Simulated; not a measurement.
# Simulated STM of honeycomb GaN on Ir(111), part 2 of 2

Aim: Tersoff-Hamann images and vacuum spectra of honeycomb GaN on Ir(111).

Plane-wave DFT, PBE-D3(BJ), built-in PAW (the session's first sound run).

So far, work function, upper face (eV): step 2 (relaxation) 5.20.

**3. Band densities for the images (continued)**

Band density in the ca plane at fractional y = 0.500, with atoms of Ir and N and Ga within 0.2 Å of it.

Values in Å⁻³, 8 rows by 16 columns, each cell a mean:
```
0.34 0.10 0.02 0.02 0.03 0.02 0.29 0.28 0.06 0.02 0.00 0.00 0.00 0.00 0.00 0.00
0.06 0.03 0.10 0.05 0.09 0.06 0.05 0.06 0.02 0.02 0.01 0.00 0.00 0.00 0.00 0.00
0.12 0.04 0.08 0.04 0.08 0.05 0.08 0.10 0.01 0.02 0.01 0.00 0.00 0.00 0.00 0.00
0.42 0.13 0.01 0.01 0.02 0.02 0.22 0.28 0.04 0.10 0.01 0.00 0.00 0.00 0.00 0.00
0.36 0.11 0.02 0.02 0.03 0.02 0.22 0.27 0.03 0.07 0.01 0.00 0.00 0.00 0.00 0.00
0.06 0.03 0.10 0.05 0.09 0.06 0.04 0.06 0.01 0.01 0.00 0.00 0.00 0.00 0.00 0.00
0.12 0.04 0.08 0.04 0.07 0.05 0.09 0.10 0.02 0.00 0.00 0.00 0.00 0.00 0.00 0.00
0.39 0.12 0.01 0.01 0.02 0.02 0.33 0.35 0.06 0.00 0.00 0.00 0.00 0.00 0.00 0.00
```
Columns run along c (16.0 Å, from fractional 0.31 to 0.91 of the cell), rows up along a (5.6 Å). Atoms in or near the plane, at fractional coordinates: Ir at (0.32, 0.00), Ir at (0.32, 0.50), Ir at (0.56, 0.00), Ir at (0.57, 0.50), N at (0.65, 0.50), Ga at (0.66, 0.85).

By hand: a state at energy E under a flat barrier decays with κ = 0.512 √(barrier in eV) Å⁻¹. For the window at +0.1 V the mean barrier is 5.21 − (+0.05) = 5.16 eV, so κ = 1.16 Å⁻¹ for states at the zone centre; the fit gives 1.23 Å⁻¹. It is larger, as for states with momentum along the surface, which decay faster.

Over the biases and setpoints the corrugation runs from 0.43 to 0.80 Å.

**4. Varying the input**

A run with a changed input: it repeats the earlier run that gave the images with kpoints.mp_grid.grid from [12, 12, 1] to [3, 3, 1]; its output block differs too.

The input, input.yaml:

```yaml
crystal:
  lattice:
    - [5.5598830923, 0.0, 0.0]
    - [-2.7799415461, 4.815, 0.0]
    - [0.0, 0.0, 26.6510751011]
  atoms:
    - { symbol: Ir, position: [0.0, 0.0, 0.318936477] }
    - { symbol: Ir, position: [0.0, 0.5, 0.318936477] }
    - { symbol: Ir, position: [0.5, 0.0, 0.318936477] }
    - { symbol: Ir, position: [0.5, 0.5, 0.318936477] }
    - { symbol: Ir, position: [0.3333333333, 0.1666666667, 0.4021235539] }
    - { symbol: Ir, position: [0.3333333333, 0.6666666667, 0.4021235539] }
    - { symbol: Ir, position: [0.8333333333, 0.1666666667, 0.4021235539] }
    - { symbol: Ir, position: [0.8333333333, 0.6666666667, 0.4021235539] }
    - { symbol: Ir, position: [0.1697609137, 0.3331953301, 0.4834789701] }
    - { symbol: Ir, position: [0.1666666667, 0.8333333333, 0.4828086109] }
    - { symbol: Ir, position: [0.6668046699, 0.3365655836, 0.4834789701] }
    - { symbol: Ir, position: [0.6634344164, 0.8302390863, 0.4834789701] }
    - { symbol: Ir, position: [0.0022689049, 4.55501e-05, 0.5638050079] }
    - { symbol: Ir, position: [-4.55501e-05, 0.5022233548, 0.5638050079] }
    - { symbol: Ir, position: [0.4977766452, -0.0022689049, 0.5638050079] }
    - { symbol: Ir, position: [0.5, 0.5, 0.5681507543] }
    - { symbol: "N", position: [0.5, 0.5, 0.6501307779] }
    - { symbol: "N", position: [0.8333333333, 0.1666666667, 0.6768189868] }
    - { symbol: "N", position: [0.1666666667, 0.8333333333, 0.6787049737] }
    - { symbol: Ga, position: [0.4984330369, 0.8443988043, 0.6589912922] }
    - { symbol: Ga, position: [0.8459657674, 0.5015669631, 0.6589912922] }
    - { symbol: Ga, position: [0.1556011957, 0.1540342326, 0.6589912922] }
kpoints:
  mp_grid: { grid: [3, 3, 1] }
hamiltonian:
  xc: pbe
  dispersion: d3bj
scf:
  occupations: { method: fermi_dirac, width: 0.05 }
  convergence: { dr2_threshold: 1.0e-09 }
  n_extra_bands: 41
efield:
  axis: 3
  dipole_correction: true
  ramp_position: 0.97
  ramp_width: 0.06
output:
  band_densities: [{ e_range: [-0.5, 0] }, { e_range: [0, 0.5] }]
  write_potential: true
  write_density: true
  volumetric_format: npy
```

The run is started by

```console
dft run input.yaml --threads 4 --pin off --max-ram 12288MiB --backend cpu --events-out ev --progress --plain --runs-dir out
```

Wall time 14 s (4 threads of Intel Xeon Platinum 8488C (Sapphire Rapids), shared host); peak memory 2.1 GiB; 54 s of CPU time.

| quantity | this run | earlier run | difference |
| --- | --- | --- | --- |
| work function, upper face (eV) | 5.174 | 5.210 | -0.036 |
| work function, lower face (eV) | 5.461 | 5.476 | -0.014 |
| dipole along the normal (e·Å) | 0.04251 | 0.03935 | 0.0032 |
| decay constant at -0.5 V (Å⁻¹) | 1.281 | 1.281 | -8.4e-4 |
| corrugation at -0.5 V, setpoint from 3.5 Å (Å) | 0.7925 | 0.7291 | 0.063 |
| decay constant at +0.5 V (Å⁻¹) | 1.197 | 1.182 | 0.015 |
| corrugation at +0.5 V, setpoint from 3.5 Å (Å) | 0.8410 | 0.5488 | 0.29 |

What moves beyond 0.01 in its unit (for the dipole 0.5 % and 5e-5 e·Å, for corrugations under 0.1 Å a tenth of their size): corrugation at +0.5 V, setpoint from 3.5 Å (+0.292 Å), dipole along the normal (+0.00315 e·Å), corrugation at -0.5 V, setpoint from 3.5 Å (+0.0634 Å), work function, upper face (-0.0358 eV) and decay constant at +0.5 V (+0.0152 Å⁻¹), among others.

The change shows in the results, which are not taken further.

**5. The same run with other settings**

An input spoilt on purpose, to show how the run answers: it repeats the earlier run that gave the images with efield.axis from 3 to 0, and scf.max_iter set to 60; its output block differs too.

input.yaml: that of step 4 with these lines changed.

```diff
@@ -29,3 +29,3 @@
 kpoints:
-  mp_grid: { grid: [3, 3, 1] }
+  mp_grid: { grid: [12, 12, 1] }
 hamiltonian:
@@ -37,4 +37,5 @@
   n_extra_bands: 41
+  max_iter: 60
 efield:
-  axis: 3
+  axis: 0
   dipole_correction: true
```

The job ended after 0.03 s (4 threads; peak memory 0.039 GiB).

The input was rejected at the start.

The program's message: “Error: invalid value for `efield.axis`: must be in [1, 3]; got 0”

The fault put into the input: an axis of 0, outside the range 1 to 3.

**6. Outcome**

| Item | Value |
| --- | --- |
| work function | 5.21 eV |
| filled states, sample bias -0.1 V, setpoint the mean density at 3.5 Å | corrugation 0.67 Å, highest over N |
| filled states, sample bias -0.5 V, setpoint the mean density at 3.5 Å | corrugation 0.73 Å, highest over N |
| filled states, sample bias -1 V, setpoint the mean density at 3.5 Å | corrugation 0.80 Å, highest over N |
| empty states, sample bias +0.1 V, setpoint the mean density at 3.5 Å | corrugation 0.56 Å, highest over N |
| empty states, sample bias +0.5 V, setpoint the mean density at 3.5 Å | corrugation 0.55 Å, highest over N |
| empty states, sample bias +1 V, setpoint the mean density at 3.5 Å | corrugation 0.43 Å, highest over N |

In words: The bright spots lie over N in the filled states and over N in the empty states, with corrugations from 0.43 to 0.80 Å. Between 3 and 5 Å the density falls as exp(−2κz) with κ from 1.16 to 1.31 Å⁻¹, so the current drops by a factor of 10 to 14 per ångström. Windows of 0.1 eV or less hold few states of the mesh, so their images are sensitive to sampling. The Tersoff-Hamann model takes an s-wave tip and leaves out forces between tip and sample. The metal is strained in the plane to fit the layer, and one registry was run. Spin-orbit coupling is left out, which matters for the bands of elements this heavy.

[Logs are printed without paths, hosts, clocks, repeated set-up lines and the standing remarks that a program may print on its own settings, such as how far it seeks lower states.]

[Hosts, paths, dates, database ids (printed as entryN), source tags and the programs' standing remarks are cut or masked in the printed files.]
